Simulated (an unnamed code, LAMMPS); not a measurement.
# Hybrid functionals on glassy 57SiO2-27Al2O3-16BaO (mol %) (149 atoms), part 3 of 3

Wanted: a ladder of functionals for glassy 57SiO2-27Al2O3-16BaO (mol %) (149 atoms) at one geometry.

unnamed code; Kohn-Sham DFT, PBE, PAW (set soft_2), plane waves.

The cell: 25 Si, 24 Al, 7 Ba and 93 O. The quench rate of 25 K/ps is orders of magnitude faster than experiment. The starting topology of bonds comes from the classical model. Sampling is at Γ alone, for a cell whose shortest periodic width is 12 Å. No spin–orbit coupling is included.

So far. Step 6 (Functional LDA): Forces differ from the reference by 142 meV/Å r.m.s., 11 % of their size; the pressure by -9.0 GPa and the gap by -0.13 eV. Step 7 (Functional PBEsol): Forces differ from the reference by 40 meV/Å r.m.s., 3.0 % of their size; the pressure by -3.9 GPa and the gap by -0.092 eV.

## 9. The reference in detail

The comparisons rest on this run, so its electronic structure is set out here.

Neighbours are counted within 2.02 Å (O-Si), 2.27 Å (O-Al), 3.48 Å (O-Ba).

Length of the force by element and coordination:

| element | coordination | atoms | mean length of the force (eV/Å) | spread | least | most |
| --- | --- | --- | --- | --- | --- | --- |
| Al | all | 24 | 2.01 | 0.766 | 0.772 | 4.03 |
| Al | 4 | 14 | 2.25 | 0.726 | 1.39 | 4.03 |
| Al | 5 | 9 | 1.76 | 0.652 | 0.973 | 2.89 |
| Al | 6 | 1 | 0.772 | 0 | 0.772 | 0.772 |
| Ba | all | 7 | 0.813 | 0.355 | 0.520 | 1.49 |
| Ba | 8 | 1 | 0.520 | 0 | 0.520 | 0.520 |
| Ba | 9 | 1 | 1.17 | 0 | 1.17 | 1.17 |
| Ba | 10 | 3 | 0.638 | 0.152 | 0.530 | 0.852 |
| Ba | 11 | 2 | 1.04 | 0.446 | 0.596 | 1.49 |
| O | all | 93 | 1.91 | 1.00 | 0.177 | 4.99 |
| O | 2 | 25 | 1.74 | 0.756 | 0.619 | 3.57 |
| O | 3 | 47 | 2.06 | 1.06 | 0.177 | 4.99 |
| O | 4 | 20 | 1.83 | 1.06 | 0.383 | 4.48 |
| O | 5 | 1 | 0.653 | 0 | 0.653 | 0.653 |
| Si | all | 25 | 2.81 | 1.27 | 0.606 | 4.92 |

Löwdin charges by element and coordination (they lack the spilled electrons, 0.063 e an atom on average):

| element | coordination | atoms | mean charge (e) | spread | least | most |
| --- | --- | --- | --- | --- | --- | --- |
| Al | all | 24 | 1.31 | 0.0403 | 1.22 | 1.39 |
| Al | 4 | 14 | 1.31 | 0.0481 | 1.22 | 1.39 |
| Al | 5 | 9 | 1.31 | 0.0269 | 1.26 | 1.34 |
| Al | 6 | 1 | 1.30 | 0 | 1.30 | 1.30 |
| Ba | all | 7 | 1.92 | 0.0301 | 1.88 | 1.97 |
| Ba | 8 | 1 | 1.90 | 0 | 1.90 | 1.90 |
| Ba | 9 | 1 | 1.97 | 0 | 1.97 | 1.97 |
| Ba | 10 | 3 | 1.90 | 0.021 | 1.88 | 1.93 |
| Ba | 11 | 2 | 1.92 | 0.0201 | 1.90 | 1.94 |
| O | all | 93 | -0.840 | 0.0505 | -0.993 | -0.742 |
| O | 2 | 25 | -0.813 | 0.0384 | -0.897 | -0.762 |
| O | 3 | 47 | -0.846 | 0.052 | -0.993 | -0.761 |
| O | 4 | 20 | -0.854 | 0.0481 | -0.971 | -0.742 |
| O | 5 | 1 | -0.895 | 0 | -0.895 | -0.895 |
| Si | all | 25 | 1.71 | 0.039 | 1.60 | 1.79 |

States in the cell by windows of 1 eV, zero at the Fermi level; the larger projections on atomic orbitals stand beside the total:

| from (eV) | to (eV) | total | O p | Ba p |
| --- | --- | --- | --- | --- |
| -14 | -13 | 0.0 | 0.0 | 0.0 |
| -13 | -12 | 6.6 | 0.2 | 6.3 |
| -12 | -11 | 35.2 | 1.7 | 32.3 |
| -11 | -10 | 2.4 | 1.4 | 0.3 |
| -10 | -9 | 12.4 | 8.3 | 0.1 |
| -9 | -8 | 16.7 | 11.5 | 0.1 |
| -8 | -7 | 30.9 | 22.7 | 0.1 |
| -7 | -6 | 49.1 | 37.4 | 0.2 |
| -6 | -5 | 59.4 | 46.8 | 0.2 |
| -5 | -4 | 77.3 | 64.8 | 0.4 |
| -4 | -3 | 93.5 | 83.6 | 0.5 |
| -3 | -2 | 94.0 | 87.5 | 0.3 |
| -2 | -1 | 86.2 | 81.9 | 0.2 |
| -1 | 0 | 35.2 | 33.7 | 0.0 |
| 0 | 1 | 1.3 | 1.3 | 0.0 |
| 1 | 3 | 0.0 | 0.0 | 0.0 |
| 3 | 4 | 2.0 | 0.1 | 0.0 |
| 4 | 5 | 16.7 | 1.2 | 0.0 |

The curve was stored every 0.10 eV, coarse against its broadening of 0.08 eV, so these counts are rough.

With fixed occupations the program's Fermi level is the highest filled level; weight inside the gap is the broadening of levels at its edges.

Between -26 and -14 eV lie 189 more states.

The levels nearest the highest filled one (over half full), pooled over k-points and spins:

| level less the highest filled one (eV) | occupation |
| --- | --- |
| -0.553 | 2 |
| -0.453 | 2 |
| -0.417 | 2 |
| -0.337 | 2 |
| -0.2 | 2 |
| 0 | 2 |
| 3.49 | 0 |
| 4.13 | 0 |
| 4.39 | 0 |
| 4.50 | 0 |
| 4.62 | 0 |
| 4.70 | 0 |

Electrostatic potential energy in the ac plane at fractional y = 0.240, with atoms of Si and Al and Ba and O within 0.2 Å of it. With pseudopotentials it is smooth inside the atoms' cores, unlike the true potential.

Values in eV, 13 rows by 16 columns, each cell a mean:
```
  9  -7 -23 -27 -15 -13  -9  -7   6  11   9  -1   8   8   7   8
 11   1   8   8   8   5  -1  -5   8  11  11   5  -4 -10 -12  11
 10  12  12  10   0  -5  -7 -33  -5   1   6   5   2  -6  -9  10
  8  11  12   9  -5  -3  -3   3  -3  -9  -1   5  11  12  12   9
-24   2  11  11   3 -13   6  10   7   4   6   0  -1  -1  -7 -13
-32  -2  10  11  -1 -30   4  12  12  11   5 -27 -30 -13 -17 -20
-18 -10  10  10   8   7  11  12  12  11   9 -10  -6   9  11   8
 -2 -16  -5  -2  -2  10  11  12   3   6   8 -24 -11  11  12  12
  0 -35 -27   0   4   6   6   8 -25 -10   5 -13  -4   9  11  11
  9   1   2   7  -2 -24 -22   1   9  11   4 -15   1   9  10  10
  9  11  11   9  -6 -31 -29  -2   9   7  -9 -32   3   7   2   3
  4   9   8   7   6  -2  -1   4  -5  -9 -23   0   8  -5 -26 -20
  5   5 -21 -25   2   7   3 -10 -31  -5  -7   3   8  -2 -21 -15
```
Columns run along a (12.0 Å; values clipped at the 3rd and 97th percentile), rows up along c (12.0 Å). Atoms in or near the plane, at fractional coordinates: Si at (0.18, 0.99), Si at (0.01, 0.60), Si at (0.11, 0.35), Al at (0.33, 0.74), Ba at (0.36, 0.21), O at (0.87, 0.84), O at (0.51, 0.05), O at (0.70, 0.20), O at (0.33, 0.59), O at (0.54, 0.35), O at (0.46, 0.80).

Valence density in the ac plane at fractional y = 0.240, with atoms of Si and Al and Ba and O within 0.2 Å of it. It is the smooth field of the valence electrons, not physical close to the nuclei.

Ten steps, logarithmic in the rise over the least value, from '0' (0.0 e/Å³) to '9' (6.4 e/Å³), each cell a mean:
```
2356542357875323454322467532122221
2577653357875322221001355432333211
2466532224443334431000123334677531
1233211111222467753101122235899742
1010001122113589974222344334688641
1110001232112468864224565422344321
2332101222111234432124565321111111
3443100112343211111112343222233322
3443100024676420000112233334677643
1232100135899631001112344335799853
4443100125898520001112233234677643
6775310123454310000111234543333224
7997421233221000001111357864200024
5776434565420000234322479974200013
3444345787420002468753357764210001
1332234565321112589964334443222100
1333333333344433468753333333333200
1233221113566654333322466532332100
0111100024664565211114699752111100
0000000014665664210124799852123321
2000111112456543333334566532345654
3101222211223224677543333212466666
3112333332221125899753333212466665
2223322345543235798643455432245554
```
Columns run along a (12.0 Å), rows up along c (12.0 Å). Atoms in or near the plane, at fractional coordinates: Si at (0.18, 0.99), Si at (0.01, 0.60), Si at (0.11, 0.35), Al at (0.33, 0.74), Ba at (0.36, 0.21), O at (0.87, 0.84), O at (0.51, 0.05), O at (0.70, 0.20), O at (0.33, 0.59), O at (0.54, 0.35), O at (0.46, 0.80).

Mean Löwdin charges: Al +1.31, Ba +1.92, O -0.84, Si +1.71 e (they miss 1.2 % of the electrons, so they add up to more than the cell's charge).

## 10. Distances and neighbours

These statistics describe the geometry on which the runs were made.

Density 3.64 g/cm³, 11.62 Å³ an atom.

Pair distribution functions g(r), in bins of 0.2 Å:

| r (Å) | total | O-O | O-Si | O-Al | O-Ba | Si-Si | Si-Al |
| --- | --- | --- | --- | --- | --- | --- | --- |
| 1.50 | 1.02 | 0.00 | 4.88 | 0.00 | 0.00 | 0.00 | 0.00 |
| 1.70 | 2.39 | 0.00 | 6.49 | 5.12 | 0.00 | 0.00 | 0.00 |
| 1.90 | 0.79 | 0.00 | 0.00 | 3.92 | 0.00 | 0.00 | 0.00 |
| 2.10 | 0.19 | 0.00 | 0.00 | 0.95 | 0.00 | 0.00 | 0.00 |
| 2.30 | 0.13 | 0.06 | 0.23 | 0.29 | 0.00 | 0.00 | 0.00 |
| 2.50 | 0.89 | 2.17 | 0.00 | 0.05 | 0.34 | 0.00 | 0.17 |
| 2.70 | 1.66 | 3.45 | 0.04 | 0.43 | 2.48 | 0.00 | 0.61 |
| 2.90 | 1.10 | 1.66 | 0.39 | 0.47 | 2.27 | 0.50 | 1.20 |
| 3.10 | 1.22 | 1.13 | 0.45 | 0.54 | 2.11 | 3.65 | 3.34 |
| 3.30 | 0.94 | 0.68 | 1.00 | 0.96 | 1.08 | 1.26 | 1.58 |
| 3.50 | 0.88 | 0.52 | 0.94 | 1.30 | 0.60 | 0.38 | 1.03 |
| 3.70 | 0.98 | 0.67 | 1.58 | 1.09 | 0.54 | 0.49 | 0.42 |
| 3.90 | 1.10 | 0.64 | 1.48 | 1.46 | 1.12 | 1.44 | 1.35 |
| 4.10 | 1.15 | 0.56 | 1.99 | 1.79 | 0.63 | 1.05 | 0.75 |
| 4.30 | 1.08 | 0.72 | 1.29 | 1.57 | 0.91 | 0.83 | 1.05 |
| 4.50 | 0.92 | 0.93 | 0.70 | 1.19 | 0.78 | 0.97 | 1.14 |
| 4.70 | 0.97 | 1.33 | 0.65 | 0.69 | 1.24 | 1.10 | 0.73 |
| 4.90 | 0.96 | 1.38 | 0.53 | 0.70 | 1.23 | 1.01 | 0.62 |
| 5.10 | 1.08 | 1.54 | 0.83 | 0.64 | 1.35 | 0.93 | 0.48 |
| 5.30 | 0.96 | 1.17 | 0.81 | 0.65 | 1.01 | 1.25 | 1.27 |
| 5.50 | 0.93 | 1.02 | 0.84 | 0.80 | 0.81 | 0.95 | 1.02 |
| 5.70 | 1.01 | 0.93 | 1.18 | 0.92 | 0.88 | 0.48 | 1.48 |
| 5.90 | 0.97 | 0.74 | 1.17 | 1.12 | 0.97 | 1.08 | 1.15 |

Bonds by pair of elements; cutoffs follow the first minimum of g(r), held within bounds set by covalent radii, and pairs that aren't listed don't count as bonded:

| pair A-B | cutoff (Å) | bonds | mean length (Å) | spread (Å) | shortest (Å) | B about A | A about B |
| --- | --- | --- | --- | --- | --- | --- | --- |
| O-Si | 2.02 | 100 | 1.62 | 0.061 | 1.51 | 1.07 | 4 |
| O-Al | 2.27 | 107 | 1.83 | 0.127 | 1.60 | 1.15 | 4.46 |
| O-Ba | 3.48 | 69 | 2.97 | 0.234 | 2.43 | 0.742 | 9.86 |

How many atoms have how many bonded neighbours:

| element | mean | 2 | 3 | 4 | 5 | 6 | 8 | 9 | 10 | 11 |
| --- | --- | --- | --- | --- | --- | --- | --- | --- | --- | --- |
| Al | 4.46 | 0 | 0 | 14 | 9 | 1 | 0 | 0 | 0 | 0 |
| Ba | 9.86 | 0 | 0 | 0 | 0 | 0 | 1 | 1 | 3 | 2 |
| O | 2.97 | 25 | 47 | 20 | 1 | 0 | 0 | 0 | 0 | 0 |
| Si | 4 | 0 | 0 | 25 | 0 | 0 | 0 | 0 | 0 | 0 |

Oxygen atoms by the number of network formers (Si, P, Ge, B, Al, As, Ga) bound to them:

| network formers bound to O | O atoms | per cent |
| --- | --- | --- |
| 0 | 0 | 0 |
| 1 | 4 | 4.3 |
| 2 | 66 | 71 |
| 3 | 21 | 22.6 |
| 4 | 2 | 2.2 |

Network units: each former by its oxygen neighbours and how many of them bridge to another former:

| former | O neighbours | bridging O | atoms |
| --- | --- | --- | --- |
| Si | 4 | 3 | 4 |
| Si | 4 | 4 | 21 |
| Al | 4 | 4 | 14 |
| Al | 5 | 5 | 9 |
| Al | 6 | 6 | 1 |

Rings of the network by King's shortest-path rule, up to 12 atoms, one path for each pair of neighbours; H, halogens, alkali and alkaline-earth atoms are left out, and the last column divides by all other atoms, bonded or not:

| ring size (atoms) | rings | per network atom |
| --- | --- | --- |
| 4 | 10 | 0.07 |
| 6 | 23 | 0.162 |
| 8 | 46 | 0.324 |
| 10 | 38 | 0.268 |
| 12 | 23 | 0.162 |

Counting bonds as in the table, 58 % of Al atoms have 4, 43 % of Ba atoms have 10, 51 % of O atoms have 3 and all Si atoms have 4 bonded neighbours. 71 % of the oxygens bridge two formers (Si and Al) and 4 % are non-bridging; 23 % join three; 2 % join four. The commonest Si unit has 4 oxygens, 4 of them shared with other formers (21 of 25 atoms). Rings of 8 atoms are the most common (33 % of those counted); sizes run from 4 to 12, where the search stops.

The surroundings of O143, which has 4 bonded neighbours where the commonest count for O is 3, nearest first, numbered as they follow in the input and with coordinates relative to it.

| atom | x | y | z | distance (Å) | bonds | Löwdin charge (e) | Fx | Fy | Fz (eV/Å) |
| --- | --- | --- | --- | --- | --- | --- | --- | --- | --- |
| O143 | 0.00 | 0.00 | 0.00 | 0.00 | 4 | -0.80 | 0.39 | 0.68 | -0.77 |
| Si7 | 0.82 | -0.68 | -1.34 | 1.71 | 4 | 1.75 | 1.28 | -2.22 | 2.58 |
| Al32 | -1.39 | -1.17 | 0.27 | 1.84 | 5 | 1.31 | -0.89 | -1.13 | 0.75 |
| Al43 | 0.79 | 0.84 | 1.44 | 1.85 | 4 | 1.31 | 1.43 | -0.93 | 1.34 |
| O74 | 0.22 | 0.06 | -2.54 | 2.55 | 3 | -0.81 | -2.24 | 1.83 | -2.14 |
| O115 | 2.31 | -0.10 | 1.21 | 2.61 | 2 | -0.85 | -1.11 | 2.78 | -0.51 |
| O90 | 0.37 | -2.21 | -1.36 | 2.62 | 2 | -0.80 | -0.19 | -0.55 | -0.20 |
| O62 | -2.50 | -0.11 | -0.99 | 2.69 | 4 | -0.88 | 0.37 | -0.09 | -0.03 |
| O131 | -0.69 | -2.13 | 1.59 | 2.75 | 2 | -0.90 | 0.18 | 2.41 | -0.07 |
| O110 | 0.00 | 0.06 | 2.86 | 2.86 | 3 | -0.86 | 1.29 | -0.91 | -1.41 |
| O77 | 1.93 | 1.99 | -0.92 | 2.92 | 3 | -0.87 | -1.51 | -0.55 | 1.22 |
| Ba50 | -0.94 | 2.26 | -1.62 | 2.93 | 10 | 1.89 | -0.37 | 0.72 | 0.28 |
| O118 | 2.41 | -0.60 | -1.60 | 2.96 | 3 | -0.78 | 1.06 | 0.80 | -0.53 |
| O63 | -1.12 | 2.66 | 0.97 | 3.05 | 3 | -0.96 | 3.36 | 0.42 | -3.67 |
| O102 | -2.75 | -0.57 | 1.44 | 3.15 | 3 | -0.80 | 0.44 | 0.54 | -0.68 |

The column of bonds counts only the pairs O-Si within 2.02 Å, O-Al within 2.27 Å, O-Ba within 3.48 Å; other neighbours, such as metal atoms beside each other in a compound, aren't counted, and periodic images can show an atom twice.

## 11. Summary of results

```
free energy per atom                             : -828.0790 eV/atom
pressure                                         : 9.436 GPa
r.m.s. force component                           : 1.326 eV/Å
gap (highest filled to lowest empty level) : 3.488 eV
wall time of the 5 DFT runs                      : 18 min
```

In order of size, the gap is 3.36 eV (LDA), 3.40 eV (PBEsol), 3.49 eV (PBE), 4.12 eV (r2SCAN) and 5.19 eV (HSE06). Among the changes of functional, dispersion, potentials or spin set against this reference, functional HSE06 moves the forces most, by 161 meV/Å r.m.s. (12 %). The gap changes by +1.70 eV with HSE06.

The highest filled and lowest empty levels differ by 3.49 eV (at Γ alone); a semilocal functional tends to put such gaps too low. In a disordered cell it changes from sample to sample, and tail or defect levels can set it. Counting bonds as in the table, 58 % of Al atoms have 4, 43 % of Ba atoms have 10, 51 % of O atoms have 3 and all Si atoms have 4 bonded neighbours. 71 % of the oxygens bridge two formers (Si and Al) and 4 % are non-bridging; 23 % join three; 2 % join four.

**Limits.** The force components of 1.3 eV/Å r.m.s. reflect the temperature of the frame as well as the gap between the generating potential and DFT. The pressure of 9.4 GPa is that of one thermal frame, in which the classical model's bond lengths enter as well as the volume, without the kinetic term.

Measured cost of this study's runs, whether or not they are used above (Ba7Al24Si25O93, 149 atoms), on shared hosts:

| program | run | level | k-mesh | cutoff | hardware | wall time |
| --- | --- | --- | --- | --- | --- | --- |
| unnamed code | SCF and DOS | PBE | 1×1×1 | 420 eV | 4 threads of Arm Neoverse V1 | 58 s |
| unnamed code | SCF and DOS | HSE06 | 1×1×1 | 420 eV | 4 threads of Arm Neoverse V1 | 13 min |
| unnamed code | SCF and DOS | r2SCAN | 1×1×1 | 500 eV | 4 threads of Arm Neoverse V1 | 100 s |
| unnamed code | SCF and DOS | LDA | 1×1×1 | 420 eV | 4 threads of Arm Neoverse V1 | 52 s |
| unnamed code | SCF and DOS | PBEsol | 1×1×1 | 420 eV | 4 threads of Arm Neoverse V1 | 56 s |

[Logs are printed without paths, hosts, clocks, repeated set-up lines and the standing remarks that a program may print on its own settings, such as how far it seeks lower states.]

[Hosts, paths, dates, database ids (printed as entryN), source tags and the programs' standing remarks are cut or masked in the printed files.]
